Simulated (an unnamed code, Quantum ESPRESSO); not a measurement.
# Os(0001), 4 layers against a metal electrode, part 2 of 7

Aim: potential against charge for Os(0001), 4 layers facing a metal electrode, and the capacitance that follows.

Quantum ESPRESSO 7.5; plane-wave DFT, PBEsol, GBRV ultrasoft pseudopotentials; geometry by the unnamed code with PAW datasets.

So far. Step 2 (Geometry from the unnamed code): The relaxation lowers the energy by 3 meV an atom. Held were the atoms numbered 1 and 2; the forces quoted are those on the free ones.

## Step 3: SCF with pw.x: charge -0.0195 e

ESM with bc3 puts vacuum below and a metal electrode at the cell's upper end, z = c/2, which holds the counter charge and sets the zero of potential. tot_charge counts missing electrons, so a negative value adds electrons. The energies and forces that the log prints for charged cells are not used here.

Level of this step: plane-wave DFT, PBEsol, GBRV ultrasoft pseudopotentials (Quantum ESPRESSO 7.5).

Input file q0.in:

```
&control
  prefix = 'q0'
  outdir = './out'
  pseudo_dir = './pseudo'
  calculation = 'scf'
  tprnfor = .true.
/
&system
  ibrav = 0
  nat = 4
  ntyp = 1
  ecutwfc = 40
  ecutrho = 200
  occupations = 'smearing'
  smearing = 'mv'
  degauss = 0.02
  assume_isolated = 'esm'
  esm_bc = 'bc3'
  tot_charge = -0.0195
/
&electrons
  conv_thr = 1e-08
  mixing_beta = 0.4
  electron_maxstep = 120
  mixing_mode = 'local-TF'
/
ATOMIC_SPECIES
  Os  190.2300  os_pbesol_v1.2.uspp.F.UPF
CELL_PARAMETERS angstrom
  2.74000000001769 0.00000000000000 0.00000000000000
  1.37000000000884 2.37290960638468 0.00000000000000
  0.00000000000000 0.00000000000000 21.48969000000000
ATOMIC_POSITIONS crystal
  Os  0.666666666667 0.666666666667 -0.126903194644
  Os  0.000000000000 0.000000000000 -0.026239574144
  Os  0.666666666667 0.666666666667 0.074906673231
  Os  -0.000000000000 -0.000000000000 0.173437137200
K_POINTS automatic
  12 12 1 0 0 0
```

The run is started by

```sh
> OMP_NUM_THREADS=1 mpirun -n 4 pw.x -nk 4 -in q0.in > q0.out
```

Output:

```text
Program PWSCF v.7.5 starts
[citation notice left out]

     Parallel version (MPI & OpenMP), running on       4 processor cores
     Number of MPI processes:                 4
     Threads/MPI process:                     1

     MPI processes distributed on     1 nodes
[...]
Current dimensions of program PWSCF are:
     Max number of different atomic species (ntypx) = 10
     Max number of k-points (npk) =  40000
     Max angular momentum in pseudopotentials (lmaxx) =  4
     Message from routine setup:
     using ibrav=0 with symmetry is DISCOURAGED, use correct ibrav instead

     K-points division:     npool     =       4
     Subspace diagonalization in iterative solution of the eigenvalue problem:
     a serial algorithm will be used

     G-vector sticks info
     --------------------
     sticks:   dense  smooth     PW     G-vecs:    dense   smooth      PW
     Sum         367     301     91                45009    32371    5979

     Using Slab Decomposition

     bravais-lattice index     =            0
     lattice parameter (alat)  =       5.1778  a.u.
     unit-cell volume          =     942.8845 (a.u.)^3
     number of atoms/cell      =            4
     number of atomic types    =            1
     number of electrons       =        64.02
     number of Kohn-Sham states=           38
     kinetic-energy cutoff     =      40.0000  Ry
     charge density cutoff     =     200.0000  Ry
     scf convergence threshold =      1.0E-08
     mixing beta               =       0.4000
     number of iterations used =            8  local-TF  mixing
     Exchange-correlation= SLA  PW   PSX  PSC
                           (   1   4  10   8   0   0   0)

     Effective Screening Medium Method
     =================================
     Boundary Conditions: Vacuum-Slab-Metal
     total charge in unit cell        =  -0.0195
     grid points for fit at edges     =        4

     celldm(1)=   5.177850  celldm(2)=   0.000000  celldm(3)=   0.000000
     celldm(4)=   0.000000  celldm(5)=   0.000000  celldm(6)=   0.000000

     crystal axes: (cart. coord. in units of alat)
               a(1) = (   1.000000   0.000000   0.000000 )
               a(2) = (   0.500000   0.866025   0.000000 )
               a(3) = (   0.000000   0.000000   7.842953 )

     reciprocal axes: (cart. coord. in units 2 pi/alat)
               b(1) = (  1.000000 -0.577350  0.000000 )
               b(2) = (  0.000000  1.154701  0.000000 )
               b(3) = (  0.000000  0.000000  0.127503 )

     PseudoPot. # 1 for Os read from file:
     ./pseudo/os_pbesol_v1.2.uspp.F.UPF
     Pseudo is Ultrasoft + core correction, Zval = 16.0
     Generated by new atomic code, or converted to UPF format
     Using radial grid of  983 points,  8 beta functions with:
                l(1) =   0
                l(2) =   0
                l(3) =   1
                l(4) =   1
                l(5) =   2
                l(6) =   2
                l(7) =   3
                l(8) =   3
     Q(r) pseudized with  8 coefficients,  rinner =    1.150   1.150   1.150
                                                       1.150   1.150   1.150
                                                       1.150

     atomic species   valence    mass     pseudopotential
     Os               16.00   190.23000     Os( 1.00)

      6 Sym. Ops. (no inversion) found

   Cartesian axes

     site n.     atom                  positions (alat units)
         1        Os     tau(   1) = (   1.0000000   0.5773503  -0.9952957  )
         2        Os     tau(   2) = (   0.0000000   0.0000000  -0.2057957  )
         3        Os     tau(   3) = (   1.0000000   0.5773503   0.5874895  )
         4        Os     tau(   4) = (   0.0000000   0.0000000   1.3602592  )

     number of k points=    19  Marzari-Vanderbilt smearing, width (Ry)=  0.0200
                       cart. coord. in units 2pi/alat
        k(    1) = (   0.0000000   0.0000000   0.0000000), wk =   0.0138889
        k(    2) = (   0.0000000   0.0962250   0.0000000), wk =   0.0833333
        k(    3) = (   0.0000000   0.1924501   0.0000000), wk =   0.0833333
        k(    4) = (   0.0000000   0.2886751   0.0000000), wk =   0.0833333
        k(    5) = (   0.0000000   0.3849002   0.0000000), wk =   0.0833333
        k(    6) = (   0.0000000   0.4811252   0.0000000), wk =   0.0833333
        k(    7) = (   0.0000000  -0.5773503   0.0000000), wk =   0.0416667
        k(    8) = (   0.0833333   0.1443376   0.0000000), wk =   0.0833333
        k(    9) = (   0.0833333   0.2405626   0.0000000), wk =   0.1666667
        k(   10) = (   0.0833333   0.3367877   0.0000000), wk =   0.1666667
[...]
k(   19) = (   0.3333333  -0.5773503   0.0000000), wk =   0.0277778

     Dense  grid:    45009 G-vectors     FFT dimensions: (  24,  24, 192)

     Smooth grid:    32371 G-vectors     FFT dimensions: (  24,  24, 180)

     Initial potential from superposition of free atoms

     starting charge      61.9999, renormalised to      64.0195

     negative rho (up, down):  5.048E-01 0.000E+00
     Starting wfcs are   52 randomized atomic wfcs

     Self-consistent Calculation

     iteration #  1     ecut=    40.00 Ry     beta= 0.40
     Davidson diagonalization with overlap
     ethr =  1.00E-02,  avg # of iterations =  1.9

     negative rho (up, down):  5.039E-01 0.000E+00

     total energy              =    -794.02945147 Ry
     estimated scf accuracy    <       4.57422578 Ry

     iteration #  2     ecut=    40.00 Ry     beta= 0.40
[...]
negative rho (up, down):  5.057E-01 0.000E+00

[...]
total energy              =    -794.01822862 Ry
     estimated scf accuracy    <       0.66585610 Ry

     iteration #  3     ecut=    40.00 Ry     beta= 0.40
[...]
negative rho (up, down):  5.212E-01 0.000E+00

[...]
total energy              =    -793.92070187 Ry
     estimated scf accuracy    <       0.22099627 Ry

     iteration #  4     ecut=    40.00 Ry     beta= 0.40
[...]
negative rho (up, down):  5.167E-01 0.000E+00

[...]
total energy              =    -794.03672597 Ry
     estimated scf accuracy    <       0.01824590 Ry

[...]
negative rho (up, down):  5.102E-01 0.000E+00

[...]
total energy              =    -794.06930246 Ry
     estimated scf accuracy    <       0.00435526 Ry

     iteration #  9     ecut=    40.00 Ry     beta= 0.40
[...]
negative rho (up, down):  5.094E-01 0.000E+00

[...]
total energy              =    -794.06955183 Ry
     estimated scf accuracy    <       0.00386543 Ry

     iteration # 10     ecut=    40.00 Ry     beta= 0.40
[...]
negative rho (up, down):  5.072E-01 0.000E+00

[...]
total energy              =    -794.07231680 Ry
     estimated scf accuracy    <       0.00254889 Ry

     iteration # 11     ecut=    40.00 Ry     beta= 0.40
[...]
negative rho (up, down):  5.024E-01 0.000E+00

[...]
total energy              =    -794.07797349 Ry
     estimated scf accuracy    <       0.00168497 Ry

     iteration # 12     ecut=    40.00 Ry     beta= 0.40
[...]
negative rho (up, down):  4.998E-01 0.000E+00

[...]
total energy              =    -794.08032386 Ry
     estimated scf accuracy    <       0.00143008 Ry

     iteration # 13     ecut=    40.00 Ry     beta= 0.40
[...]
negative rho (up, down):  5.002E-01 0.000E+00

[...]
total energy              =    -794.07826497 Ry
     estimated scf accuracy    <       0.00172143 Ry

     iteration # 14     ecut=    40.00 Ry     beta= 0.40
[...]
negative rho (up, down):  4.966E-01 0.000E+00

[...]
total energy              =    -794.08055760 Ry
     estimated scf accuracy    <       0.00025731 Ry

[...]
iteration # 20     ecut=    40.00 Ry     beta= 0.40
[...]
negative rho (up, down):  4.965E-01 0.000E+00

[...]
total energy              =    -794.07937999 Ry
     estimated scf accuracy    <       0.00000804 Ry

     iteration # 21     ecut=    40.00 Ry     beta= 0.40
[...]
negative rho (up, down):  4.965E-01 0.000E+00

[...]
total energy              =    -794.07937138 Ry
     estimated scf accuracy    <       0.00000167 Ry

     iteration # 22     ecut=    40.00 Ry     beta= 0.40
[...]
negative rho (up, down):  4.966E-01 0.000E+00

[...]
total energy              =    -794.07938668 Ry
     estimated scf accuracy    <       0.00000108 Ry

     iteration # 23     ecut=    40.00 Ry     beta= 0.40
[...]
negative rho (up, down):  4.966E-01 0.000E+00

[...]
total energy              =    -794.07937199 Ry
     estimated scf accuracy    <       0.00000014 Ry

     iteration # 24     ecut=    40.00 Ry     beta= 0.40
[...]
c_bands:  1 eigenvalues not converged
[...]
negative rho (up, down):  4.966E-01 0.000E+00

[...]
total energy              =    -794.07940136 Ry
     estimated scf accuracy    <       0.00000033 Ry

     iteration # 25     ecut=    40.00 Ry     beta= 0.40
[...]
negative rho (up, down):  4.965E-01 0.000E+00

[...]
total energy              =    -794.07940451 Ry
     estimated scf accuracy    <       0.00000003 Ry

     iteration # 26     ecut=    40.00 Ry     beta= 0.40
[...]
negative rho (up, down):  4.965E-01 0.000E+00

[...]
total energy              =    -794.07939646 Ry
     estimated scf accuracy    <       0.00000002 Ry

     iteration # 27     ecut=    40.00 Ry     beta= 0.40
[...]
negative rho (up, down):  4.965E-01 0.000E+00

[...]
End of self-consistent calculation

          k = 0.0000 0.0000 0.0000 (  3993 PWs)   bands (ev):

   -89.4756 -89.4124 -89.0331 -89.0040 -49.2311 -48.8017 -48.4665 -48.4665
   -48.3744 -48.3744 -48.3018 -48.1676 -47.9665 -47.9665 -47.9339 -47.9339
   -13.0581 -11.4930 -10.2562 -10.1572  -5.9471  -5.9471  -5.8154  -5.7402
    -5.7388  -5.7388  -5.1881  -5.0334  -5.0334  -4.8909  -4.8909  -3.4841
    -3.4841  -3.3380  -2.3507  -2.2427  -2.2427  -1.2008

          k = 0.0000 0.0962 0.0000 (  4005 PWs)   bands (ev):

   -89.4710 -89.4092 -89.0295 -89.0004 -49.2138 -48.8055 -48.5070 -48.4811
   -48.4467 -48.3848 -48.2756 -48.1770 -48.0116 -47.9800 -47.9776 -47.9451
   -12.7849 -11.2290  -9.9952  -9.8771  -6.3268  -6.1277  -6.0466  -5.7349
    -5.7152  -5.5533  -5.2043  -5.0443  -4.9069  -4.8539  -4.6931  -3.8227
    -3.5585  -3.4390  -3.0694  -2.3203  -2.1095  -1.2145

          k = 0.0000 0.1925 0.0000 (  4015 PWs)   bands (ev):

   -89.4584 -89.4006 -89.0199 -88.9907 -49.1667 -48.8389 -48.6162 -48.5724
   -48.5204 -48.4135 -48.2553 -48.2136 -48.1294 -48.0931 -48.0079 -47.9758
   -12.0323 -10.5410  -9.3466  -9.1502  -7.0374  -6.6846  -6.5601  -5.9063
    -5.7558  -5.1690  -5.1490  -4.9948  -4.9327  -4.4746  -4.4360  -4.1086
    -3.8879  -3.4314  -3.0772  -2.4434  -1.7785  -1.2458

          k = 0.0000 0.2887 0.0000 (  4035 PWs)   bands (ev):

   -89.4409 -89.3891 -89.0066 -88.9773 -49.1080 -48.9507 -48.7824 -48.6431
   -48.5727 -48.4533 -48.3219 -48.2917 -48.2335 -48.1806 -48.0490 -48.0174
   -11.0389  -9.8353  -8.8799  -8.5698  -7.5962  -7.0672  -6.9158  -6.1975
    -5.8496  -5.1776  -5.1029  -4.9604  -4.8677  -4.5272  -3.7690  -3.4550
    -3.2061  -2.7543  -2.6278  -2.2793  -1.2692  -1.2661

          k = 0.0000 0.3849 0.0000 (  4053 PWs)   bands (ev):

   -89.4229 -89.3780 -88.9934 -88.9639 -49.1091 -49.0917 -48.8965 -48.7042
   -48.6239 -48.4935 -48.4581 -48.4002 -48.2409 -48.2229 -48.0899 -48.0587
   -10.2872  -9.6706  -9.0472  -8.7104  -7.8704  -7.4710  -7.1375  -5.5623
    -5.4642  -5.4006  -5.2233  -4.4246  -4.2851  -4.0286  -2.8735  -2.3584
    -2.2041  -2.1166  -1.5616  -1.4465  -1.1236  -0.6403

          k = 0.0000 0.4811 0.0000 (  4049 PWs)   bands (ev):

   -89.4093 -89.3702 -88.9837 -88.9540 -49.2273 -49.1666 -48.8998 -48.7799
   -48.6608 -48.5472 -48.5230 -48.4434 -48.2638 -48.2348 -48.1196 -48.0887
   -10.0808  -9.8549  -9.3961  -8.7969  -8.0859  -7.8922  -7.2040  -5.6921
    -5.6582  -4.7747  -4.6547  -4.3065  -3.2602  -2.4102  -2.3611  -1.5733
    -1.0595  -0.8329  -0.8203  -0.6377  -0.3602  -0.1083

[...]
the Fermi energy is    -2.6590 ev

!    total energy              =    -794.07939207 Ry
     estimated scf accuracy    <          9.5E-09 Ry
     smearing contrib. (-TS)   =       0.00033728 Ry
     internal energy E=F+TS    =    -794.07972935 Ry

     The total energy is F=E-TS. E is the sum of the following terms:
     one-electron contribution =  -74038.94005914 Ry
     hartree contribution      =   36998.13267241 Ry
     xc contribution           =    -148.72728829 Ry
     ewald contribution        =   36395.45494567 Ry

     convergence has been achieved in  27 iterations

     negative rho (up, down):  4.965E-01 0.000E+00

     Forces acting on atoms (cartesian axes, Ry/au):

     atom    1 type  1   force =     0.00000000    0.00000000    0.03880754
     atom    2 type  1   force =     0.00000000    0.00000000   -0.01912128
     atom    3 type  1   force =     0.00000000    0.00000000    0.00022779
     atom    4 type  1   force =    -0.00000000   -0.00000000   -0.01927710

     Total force =     0.047364     Total SCF correction =     0.001087

[...]
=------------------------------------------------------------------------------=
   JOB DONE.
=------------------------------------------------------------------------------=
[...]
```

This step gave:

- Fermi energy: -2.659 eV
- vacuum line at the lower end of the cell, over the Fermi level: 5.498 eV
- slope of the potential above: -0.5447 eV/Å
- vacuum line at the upper end of the cell, over the Fermi level: 2.658 eV

The potential energy, planar mean oscillates, so the rows of the table below give means over windows of 1.12 Å about each position, cut where the curve ends. Its maxima inside the range that stand out by 2 % of the span (Å: eV): -2.7: -10.6, -1.7: -2.59, -0.6: -11.1, 0.6: -2.76, 1.6: -11.2, 2.7: -3.14, 3.7: -10.6, 6.0: 4.96. Its minima: -3.1: -13.6, -2.4: -13.8, -1.0: -14.3, -0.1: -14.2, 1.2: -14.3, 2.0: -14.4, 3.4: -13.8, 4.1: -13.7.

Electrostatic potential energy of an electron; zero at the Fermi level. Table of potential energy, planar mean by z; means over each step:

z (Å), potential energy, planar mean (eV) and a bar from the least value:
```
   -10.18        5.5 ##############################
    -9.06        5.5 ##############################
    -7.94        5.5 ##############################
    -6.82        5.5 ##############################
    -5.70        5.5 ##############################
    -4.58        4.6 ############################
    -3.46       -6.3 ########
    -2.34      -10.4 
    -1.22       -8.8 ###
    -0.10      -10.3 
     1.02       -9.3 ##
     2.14       -9.9 #
     3.26      -10.0 #
     4.38       -7.3 ######
     5.50        4.2 ############################
     6.62        4.8 #############################
     7.74        4.3 ############################
     8.86        3.7 ###########################
     9.98        3.1 #########################
```

The run needed 27 iterations to bring the estimated error under 1e-08 Ry.

Inside the slab this potential holds the local part of the pseudopotentials, which can be repulsive at the nuclei; only its value in the vacuum has a meaning of its own.

Gauss's law asks for a slope of 180.95 q/A = -0.543 eV/Å in the gap; the run gives -0.545.

[end of part 2 of 7]

[Logs are printed without paths, hosts, clocks, repeated set-up lines and the standing remarks that a program may print on its own settings, such as how far it seeks lower states.]

[Hosts, paths, dates, database ids (printed as entryN), source tags and the programs' standing remarks are cut or masked in the printed files.]

[Maps of the electrostatic potential energy from the unnamed code leave out the sawtooth potential of an applied field or a dipole correction, so their vacuum need not be flat; planar profiles and work functions include it.]
